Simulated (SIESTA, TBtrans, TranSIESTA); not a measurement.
# BN in line between two W chains (relaxed at zero bias, lead layers held): electron transport, part 4 of 6

Aim: the current through BN in line between two W chains (relaxed at zero bias, lead layers held) as the bias grows, with the potential solved under bias. The current runs along the third cell vector; the first and last atoms are layers of the leads.

SIESTA 5.4.2, TranSIESTA 5.4.2 and TBtrans 5.4.2; PBE, numerical atomic orbitals (SZP), PseudoDojo norm-conserving files converted to PSML; Green functions with half-infinite leads (the session's first sound run).

So far, transmission at the Fermi level: step 5 (T(E) at 0 V, case first run) 0.579. Also open channels of the lead: step 5 6.00.

## Step 6: The open system under bias, bias -0.3 V

This step: PBE, numerical atomic orbitals (SZP), PseudoDojo norm-conserving files converted to PSML; open system by non-equilibrium Green functions (TranSIESTA 5.4.2).

The lower lead's level is set to -0.15 eV and the upper one's to +0.15 eV. The run starts from the density of the voltage before, since a large jump in bias often fails to converge.

File DEV.fdf:

```
SystemLabel DEV
NumberOfAtoms 14
NumberOfSpecies 3
%block ChemicalSpeciesLabel
  1 74 W
  2 5 B
  3 7 N
%endblock ChemicalSpeciesLabel
LatticeConstant 1.0 Ang
%block LatticeVectors
  9.000000 0.000000 0.000000
  0.000000 9.000000 0.000000
  0.000000 0.000000 29.625000
%endblock LatticeVectors
AtomicCoordinatesFormat Ang
%block AtomicCoordinatesAndAtomicSpecies
  4.500000 4.500000 1.125000 1
  4.500000 4.500000 3.375000 1
  4.500000 4.500000 5.625000 1
  4.500000 4.500000 7.875000 1
  4.500000 4.500000 10.165187 1
  4.500000 4.500000 12.242189 1
  4.500000 4.500000 14.250612 2
  4.500000 4.500000 15.528091 3
  4.500000 4.500000 17.381897 1
  4.500000 4.500000 19.482491 1
  4.500000 4.500000 21.750000 1
  4.500000 4.500000 24.000000 1
  4.500000 4.500000 26.250000 1
  4.500000 4.500000 28.500000 1
%endblock AtomicCoordinatesAndAtomicSpecies
XC.Functional GGA
XC.Authors PBE
PAO.BasisSize SZP
PAO.EnergyShift 0.01 Ry
PAO.SplitNorm 0.15
Mesh.Cutoff 300 Ry
ElectronicTemperature 300 K
Spin non-polarized
MaxSCFIterations 120
SCF.MustConverge true
SCF.DM.Tolerance 0.002
SCF.H.Tolerance 0.03 eV
TS.SCF.DM.Tolerance 0.0001
TS.SCF.H.Tolerance 3.675e-04 Ry
SCF.Mixer.Method Pulay
SCF.Mixer.Weight 0.1
SCF.Mixer.History 4
WriteMullikenPop 1
%block kgrid.MonkhorstPack
  1 0 0 0.0
  0 1 0 0.0
  0 0 6 0.0
%endblock kgrid.MonkhorstPack
%block TS.Elecs
  Left
  Right
%endblock TS.Elecs
%block TS.Elec.Left
  HS ELEC.TSHS
  chemical-potential Left
  semi-inf-direction -A3
  electrode-position 1
  bulk true
  Eta 0.0001 eV
  Out-of-core true
  tbt.Out-of-core false
%endblock TS.Elec.Left
%block TS.Elec.Right
  HS ELEC.TSHS
  chemical-potential Right
  semi-inf-direction +A3
  electrode-position end -1
  bulk true
  Eta 0.0001 eV
  Out-of-core true
  tbt.Out-of-core false
%endblock TS.Elec.Right
%block TS.ChemPots
  Left
  Right
%endblock TS.ChemPots
%block TS.ChemPot.Left
  mu V/2
  contour.eq
    begin
      C-Left
      T-Left
    end
%endblock TS.ChemPot.Left
%block TS.Contour.C-Left
  part circle
  from -100.0 eV + V/2 to -10 kT + V/2
  points 40
  method g-legendre
%endblock TS.Contour.C-Left
%block TS.Contour.T-Left
  part tail
  from prev to inf
  points 10
  method g-fermi
%endblock TS.Contour.T-Left
%block TS.ChemPot.Right
  mu -V/2
  contour.eq
    begin
      C-Right
      T-Right
    end
%endblock TS.ChemPot.Right
%block TS.Contour.C-Right
  part circle
  from -100.0 eV - V/2 to -10 kT - V/2
  points 40
  method g-legendre
%endblock TS.Contour.C-Right
%block TS.Contour.T-Right
  part tail
  from prev to inf
  points 10
  method g-fermi
%endblock TS.Contour.T-Right
TS.Elecs.Neglect.Principal true
TS.Contours.Eq.Pole 2.5 eV
%block TS.Contours.nEq
  neq
%endblock TS.Contours.nEq
%block TS.Contour.nEq.neq
  part line
  from -|V|/2 - 5 kT to |V|/2 + 5 kT
  delta 0.02 eV
  method mid-rule
%endblock TS.Contour.nEq.neq
SaveElectrostaticPotential true
DM.UseSaveDM true
SolutionMethod transiesta
TS.Voltage -0.3 eV
TS.SCF.dQ.Converge false
TS.Contours.nEq.Eta 0.005 eV
```

On the command line:

```
$ OMP_NUM_THREADS=1 mpirun -n 4 siesta DEV.fdf > main.scf-0.3.out
```

The log of the run:

```text
[set-up: chosen lines alone; mixer, timer, moment and ruler lines and repeats of a warning are left out throughout]
                           *  WELCOME TO SIESTA  *
reinit: Reading from file DEV.fdf
reinit: System Label: DEV
Semicore shell(s) with  8 electrons included in the valence for W
# WARNING: This information might be incomplete!
siesta: System type = chain
initatomlists: Number of atoms, orbitals, and projectors:     14   174   400
redata: Spin configuration                          = none
redata: Mesh Cutoff                                 =   300.0000 Ry
redata: Max. number of SCF Iter                     =      120
Total number of electrons:   176.000000
siesta: k-grid: Number of k-points = 4
ts: Voltage                                         =   -0.3000 Volts
ts: Electronic temperature                          =  300.000000 K
ts: Solution method                                 =    BTD
ts:           >> Electrodes <<
ts: >> Left
ts:   Semi-infinite direction for electrode         = negative wrt. E3
ts:   Chemical shift                                =   -0.150000 eV
ts:   Electronic temperature                        =  300.000000 K
ts:   Bulk H, S in electrode region                 =    T
ts: >> Right
ts:   Semi-infinite direction for electrode         = positive wrt. E3
ts:   Chemical shift                                =    0.150000 eV
ts:   Electronic temperature                        =  300.000000 K
ts:   Bulk H, S in electrode region                 =    T
ts:            >> Residual contour <<
ts:    Number of poles                              =   16
ts:    Number of poles                              =   16
ts:          >> Equilibrium contour <<
ts:         >> non-Equilibrium contour <<
 Left principal cell is perfect!
 Right principal cell is perfect!
Attempting to read DM, EDM from TSDE file... Succeeded...
                     *  WELCOME TO TRANSIESTA  *
InitMesh: MESH = 96 x 96 x 320 = 2949120
InitMesh: Mesh cutoff (required, used) =   300.000   314.456 Ry
[...]
transiesta: Charge distribution, target =    176.00000
Total charge                  [Q]  :    176.00486
Device                        [D]  :     63.25700
Left                          [E1] :    54.87227
Left                 / device [C1] :     0.82041
Right                         [E2] :    54.85588
Right                / device [C2] :     0.94845
Other                         [O]  :      1.25085
Excess charge                [dQ]  :  4.86496E-03
ts-q:         D        E1        C1        E2        C2         dQ
ts-q:    63.256    54.872     0.699    54.856     1.007 -0.593E-01
[...]
iscf     Eharris(eV)        E_KS(eV)     FreeEng(eV)     dDmax    Ef(eV) dHmax(eV)
ts-scf:    1   -32294.778137   -32298.696687   -32298.696687  0.085407 -2.963499  4.327675
ts-q:    62.982    54.872     1.065    54.856     0.791 -0.183E+00
ts-scf:    2   -32272.902900   -32293.739932   -32293.739932  0.291707 -2.963499 11.662410
ts-q:    63.686    54.872     0.868    54.856     0.992  0.525E+00
ts-scf:    3   -32304.968975   -32304.282371   -32304.282371  0.244454 -2.963499  4.175499
ts-q:    63.380    54.872     0.822    54.856     0.969  0.150E+00
ts-scf:    4   -32299.701723   -32302.057462   -32302.057462  0.036708 -2.963499  1.155317
ts-q:    63.339    54.872     0.820    54.856     0.958  0.950E-01
ts-scf:    5   -32301.174034   -32301.614837   -32301.614837  0.009069 -2.963499  0.713476
ts-q:    63.256    54.872     0.814    54.856     0.951 -0.255E-03
ts-scf:    6   -32300.527019   -32301.079007   -32301.079007  0.009772 -2.963499  0.065052
ts-q:    63.259    54.872     0.815    54.856     0.951  0.399E-02
ts-scf:    7   -32301.198696   -32301.138868   -32301.138868  0.000632 -2.963499  0.024689
ts-q:    63.259    54.872     0.816    54.856     0.952  0.523E-02
ts-scf:    8   -32301.216776   -32301.177837   -32301.177837  0.000511 -2.963499  0.009243
ts-q:    63.259    54.872     0.816    54.856     0.952  0.578E-02
ts-scf:    9   -32301.193093   -32301.185440   -32301.185440  0.000297 -2.963499  0.007428
ts-q:    63.259    54.872     0.816    54.856     0.952  0.596E-02
ts-scf:   10   -32301.177882   -32301.181671   -32301.181671  0.000185 -2.963499  0.009186
ts-q:    63.258    54.872     0.816    54.856     0.951  0.494E-02
ts-scf:   11   -32301.165508   -32301.173574   -32301.173574  0.000176 -2.963499  0.011021
ts-q:    63.259    54.872     0.816    54.856     0.952  0.570E-02
ts-scf:   12   -32301.184656   -32301.179127   -32301.179127  0.000182 -2.963499  0.004675
ts-q:    63.259    54.872     0.816    54.856     0.952  0.560E-02
ts-scf:   13   -32301.161724   -32301.170416   -32301.170416  0.000229 -2.963499  0.005438
ts-q:    63.259    54.872     0.816    54.856     0.952  0.507E-02
ts-scf:   14   -32301.163617   -32301.167044   -32301.167044  0.000160 -2.963499  0.007583
ts-q:    63.259    54.872     0.816    54.856     0.952  0.534E-02
ts-scf:   15   -32301.176127   -32301.171564   -32301.171564  0.000144 -2.963499  0.003809
ts-q:    63.259    54.872     0.816    54.856     0.952  0.562E-02
ts-scf:   16   -32301.172466   -32301.172021   -32301.172021  0.000044 -2.963499  0.002215
SCF Convergence by DM+H criterion
max |DM_out - DM_in|         :     0.0000438530
max |H_out - H_in|      (eV) :     0.0022148128
     Q(TS) - Q(dev)          :     0.0056225978
SCF cycle converged after 16 iterations
[...]
siesta: E_KS(eV) =           -25026.8309
[...]
Max   10.390265    constrained
[...]
Max    8.418585    constrained
[...]
transiesta: Charge distribution, target =    176.00000
Total charge                  [Q]  :    176.00562
Device                        [D]  :     63.25903
Left                          [E1] :    54.87227
Left                 / device [C1] :     0.81599
Right                         [E2] :    54.85588
Right                / device [C2] :     0.95161
Other                         [O]  :      1.25085
Excess charge                [dQ]  :  5.62260E-03
[...]
siesta: Final energy (eV):
siesta:  Band Struct. =   -5198.355327
siesta:       Kinetic =    7035.282261
siesta:       Hartree =   18246.680726
siesta:         Edftu =       0.000000
siesta:       Eso     =       0.000000
siesta:    Ext. field =       0.000000
siesta:         Exch. =   -5159.487809
siesta:         Corr. =    -356.471183
siesta:     Bulk bias =       0.000000
siesta:   Exch.-corr. =   -5515.958992
siesta:  Ion-electron =  -44890.427899
siesta:       Ion-ion =      97.592992
siesta:       Ekinion =       0.000000
siesta: D3 dispersion =       0.000000
siesta:         Total =  -25026.830913
ts:         E-dN  =      -0.117888
ts:     Band Stru =   -1789.221240
ts:       Kinetic =    2519.194089
ts:      Ion-elec =  -47648.680835
ts:         Total =  -32301.172021
siesta:         Fermi =      -2.963499
siesta: Atomic forces (eV/Ang):
siesta:      1    0.000000    0.000000   -0.570116
siesta:      2   -0.000000    0.000000    0.104136
siesta:      3    0.000000    0.000000   -0.036031
siesta:      4   -0.000000    0.000000  -10.390265
siesta:      5   -0.000000    0.000000    8.418585
siesta:      6    0.000000    0.000000    0.175180
siesta:      7    0.000000    0.000000   -2.833363
siesta:      8   -0.000000   -0.000000    2.369948
siesta:      9    0.000000    0.000000    0.430679
siesta:     10   -0.000000    0.000000   -3.337594
siesta:     11    0.000000    0.000000    5.343869
siesta:     12   -0.000000    0.000000   -0.245786
siesta:     13    0.000000   -0.000000   -0.249431
siesta:     14   -0.000000    0.000000    0.915367
siesta: ----------------------------------------
siesta:    Tot    0.000000    0.000000    0.095177
[...]
WARNING: BASIS_ENTHALPY and BASIS_HARRIS_ENTHALPY files are deprecated. They will be removed in future releases.
[...]
Mulliken Atomic Populations:
Atom #   charge [q] valence [e]  Species
     1    -0.006320   14.006320  W
     2     0.009908   13.990092  W
     3    -0.007704   14.007704  W
     4     0.098428   13.901572  W
     5    -0.234172   14.234172  W
     6     0.466695   13.533305  W
     7    -0.155491    3.155491  B
     8    -0.522992    5.522992  N
     9     0.533512   13.466488  W
    10    -0.230377   14.230377  W
    11     0.048911   13.951089  W
    12    -0.011064   14.011064  W
    13     0.005731   13.994269  W
    14    -0.000688   14.000688  W
--------------------
 Total    -0.005623
[...]
dhscf: Vacuum level (max, mean) =    0.653898    0.022362 eV
[...]
Job completed
Job completed
```

Run time: 15 s. Hardware: 4 MPI ranks of Arm Neoverse V1, shared host; peak memory 1 GiB.

This step gave:

```
excess charge of the open region : 0.00562 e
```

Electrostatic, mean over the points within 1.5 Å of the atoms' projections. Table of potential energy less that at 0 V, bias -0.3 V by z:

| z (Å) | potential energy less that at 0 V, bias -0.3 V (eV) |
| --- | --- |
| 0 | -0.150 |
| 1 | -0.147 |
| 2 | -0.145 |
| 3 | -0.142 |
| 4 | -0.140 |
| 5 | -0.138 |
| 6 | -0.138 |
| 7 | -0.141 |
| 8 | -0.149 |
| 9 | -0.153 |
| 10 | -0.144 |
| 11 | -0.112 |
| 12 | -0.151 |
| 13 | -0.113 |
| 14 | -0.0283 |
| 15 | 0.0248 |
| 16 | 0.0396 |
| 17 | 0.138 |
| 18 | 0.145 |
| 19 | 0.127 |
| 20 | 0.142 |
| 21 | 0.151 |
| 22 | 0.148 |
| 23 | 0.141 |
| 24 | 0.140 |
| 25 | 0.140 |
| 26 | 0.142 |
| 27 | 0.144 |
| 28 | 0.147 |
| 29 | 0.149 |

The open region is not held to a fixed charge; it ends 0.0056 electron over neutrality, which is small.

## Step 7: Transmission and current under bias, bias -0.3 V

This step: PBE, numerical atomic orbitals (SZP), PseudoDojo norm-conserving files converted to PSML; open system by non-equilibrium Green functions (TBtrans 5.4.2).

The transmission is formed anew from the Hamiltonian under bias, and the current is its integral weighted by the difference of the leads' Fermi functions.

File TBT.fdf:

```
TS.Voltage -0.3 eV
%block TBT.k
  1 0 0 0.0
  0 1 0 0.0
  0 0 1 0.0
%endblock TBT.k
%block TBT.Contour.line
  from -2.0125 eV to 2.0125 eV
  delta 0.025 eV
  method mid-rule
%endblock TBT.Contour.line
TBT.T.Bulk true
TBT.DOS.Gf true
TBT.T.Eig 3
TBT.Elecs.Eta 0.0001 eV
TBT.DOS.A true
TBT.Current.Orb true
%include DEV.fdf
```

On the command line:

```
$ OMP_NUM_THREADS=1 mpirun -n 4 tbtrans TBT.fdf > main.tbt-0.3.out
```

The log of the run:

```text
[set-up: chosen lines alone; mixer, timer, moment and ruler lines and repeats of a warning are left out throughout]
                           *  WELCOME TO TBtrans  *
reinit: Reading from file TBT.fdf
reinit: System Label: DEV
tbt: Number of transport k-points = 1
tbt: Electronic temperature (reference)             =  300.0000 K
tbt: Voltage                                        =   -0.3000 Volts
tbt:           >> Electrodes <<
tbt: >> Left
tbt:   Chemical shift                               =   -0.150000 eV
tbt:   Electronic temperature                       =  300.000000 K
tbt:   Electrode self-energy imaginary Eta          =  0.1000E-03 eV
tbt: >> Right
tbt:   Chemical shift                               =    0.150000 eV
tbt:   Electronic temperature                       =  300.000000 K
tbt:   Electrode self-energy imaginary Eta          =  0.1000E-03 eV
ts:              >> TBtrans contour <<
 Left principal cell is perfect!
 Right principal cell is perfect!
Region (6): [A]-device
  [ 5 -- 10 ]
  [ 1 -- 4 ]
  [ 5 -- 8 ]
  [ 11 -- 14 ]
  [ 7 -- 10 ]
Region (2): [TRI] device region
tbt: [memory] sum of electrode and sparse: 648.602 kB
tbt: Estimated file size of DEV.TBT.nc: 2.617 MB
[...]
Currents (ensure entire Fermi function window):
Left -> Right, V [V] / I [A]: -.300000     V / -.691083E-05 A
Left -> Right, V [V] / P [W]: -.300000     V / -.106824E-05 W
```

Wall time 1.4 s (4 MPI ranks); peak memory 0.19 GiB.

Numbers from this step:

```
transmission at the Fermi level : 0.5932
current                         : -1.38e-5 A, both spins
```

One spin; bias -0.3 V. Transmission against energy, zero at the mean Fermi level:

| energy (eV) | transmission |
| --- | --- |
| -2.000 | 0.507 |
| -1.900 | 0.535 |
| -1.800 | 0.514 |
| -1.700 | 0.491 |
| -1.600 | 0.472 |
| -1.500 | 0.458 |
| -1.400 | 0.449 |
| -1.300 | 0.443 |
| -1.200 | 0.440 |
| -1.100 | 0.440 |
| -1.000 | 0.442 |
| -0.900 | 0.446 |
| -0.800 | 0.453 |
| -0.700 | 0.462 |
| -0.600 | 0.473 |
| -0.500 | 0.487 |
| -0.400 | 0.503 |
| -0.300 | 0.522 |
| -0.200 | 0.543 |
| -0.100 | 0.567 |
| 0.000 | 0.593 |
| 0.100 | 0.623 |
| 0.200 | 0.655 |
| 0.300 | 0.690 |
| 0.400 | 0.728 |
| 0.500 | 0.769 |
| 0.600 | 0.811 |
| 0.700 | 0.856 |
| 0.800 | 0.901 |
| 0.900 | 0.947 |
| 1.000 | 0.991 |
| 1.100 | 1.03 |
| 1.200 | 1.07 |
| 1.300 | 1.10 |
| 1.400 | 1.11 |
| 1.425 | 1.12 |
| 1.500 | 1.10 |
| 1.600 | 1.02 |
| 1.700 | 0.520 |
| 1.800 | 0.0549 |
| 1.900 | 0.0560 |
| 2.000 | 0.0570 |

The current is -13.8 μA for both spins, so I/V is 0.595 G0. TBtrans prints one spin, half of that. By hand: Landauer's sum over the window from -0.15 to 0.15 eV: T at five even points is 0.554, 0.573, 0.593, 0.615, 0.639, Simpson's rule gives a mean of 0.594, and I ≈ 77.48 µS × 0.594 × -0.3 V = -13.8 μA, with sharp Fermi edges.

## Step 8: The open system under bias, bias -0.6 V

This step: PBE, numerical atomic orbitals (SZP), PseudoDojo norm-conserving files converted to PSML; open system by non-equilibrium Green functions (TranSIESTA 5.4.2).

The bias moves on to -0.6 V from the last converged density.

DEV.fdf, as its differences from that of step 6:

```diff
@@ -136,3 +136,3 @@
 SolutionMethod transiesta
-TS.Voltage -0.3 eV
+TS.Voltage -0.6 eV
 TS.SCF.dQ.Converge false
```

On the command line:

```
$ OMP_NUM_THREADS=1 mpirun -n 4 siesta DEV.fdf > main.scf-0.6.out
```

The log of the run:

```text
[...]
initatomlists: Number of atoms, orbitals, and projectors:     14   174   400
siesta: k-grid: Number of k-points = 4
ts: Voltage                                         =   -0.6000 Volts
Attempting to read DM, EDM from TSDE file... Succeeded...
InitMesh: MESH = 96 x 96 x 320 = 2949120
[...]
iscf     Eharris(eV)        E_KS(eV)     FreeEng(eV)     dDmax    Ef(eV) dHmax(eV)
[...]
ts-scf:   13   -32301.116485   -32301.125281   -32301.125281  0.000254 -2.963499  0.004982
ts-q:    63.261    54.872     0.811    54.856     0.955  0.650E-02
[...]
ts-q:    63.261    54.872     0.811    54.856     0.955  0.628E-02
ts-scf:   16   -32301.124765   -32301.124856   -32301.124856  0.000084 -2.963499  0.002052
[...]
SCF Convergence by DM+H criterion
max |DM_out - DM_in|         :     0.0000841994
max |H_out - H_in|      (eV) :     0.0020516099
     Q(TS) - Q(dev)          :     0.0062790207
SCF cycle converged after 16 iterations
Total charge                  [Q]  :    176.00628
Excess charge                [dQ]  :  6.27902E-03
siesta:         Total =  -25026.783748
siesta:         Fermi =      -2.963499
dhscf: Vacuum level (max, mean) =    0.683389    0.024457 eV
Job completed
```

Wall time 15 s (4 MPI ranks); peak memory 1 GiB.

Electrostatic, mean over the points within 1.5 Å of the atoms' projections. The potential energy less that at 0 V, bias -0.6 V by z:

z (Å), potential energy less that at 0 V, bias -0.6 V (eV) and a bar from the least value:
```
        0     -0.300 
        1     -0.295 #
        2     -0.289 #
        3     -0.284 #
        4     -0.279 #
        5     -0.276 ##
        6     -0.275 ##
        7     -0.282 #
        8     -0.297 
        9     -0.307 
       10     -0.289 #
       11     -0.223 ####
       12     -0.304 
       13     -0.223 ####
       14     -0.053 #############
       15      0.049 ##################
       16      0.080 ###################
       17      0.275 #############################
       18      0.287 #############################
       19      0.250 ############################
       20      0.281 #############################
       21      0.300 ##############################
       22      0.295 ##############################
       23      0.281 #############################
       24      0.279 #############################
       25      0.280 #############################
       26      0.284 #############################
       27      0.288 #############################
       28      0.293 ##############################
       29      0.298 ##############################
```

The open region is not held to a fixed charge; it ends 0.0063 electron over neutrality, which is small.

(Part 4 of 6 ends here.)

[Logs are printed without paths, hosts, clocks, repeated set-up lines and the standing remarks that a program may print on its own settings, such as how far it seeks lower states.]

[Hosts, paths, dates, database ids (printed as entryN), source tags and the programs' standing remarks are cut or masked in the printed files.]

[The hand estimate by Mott's formula is printed only where it lies within 25 % of the full integral.]
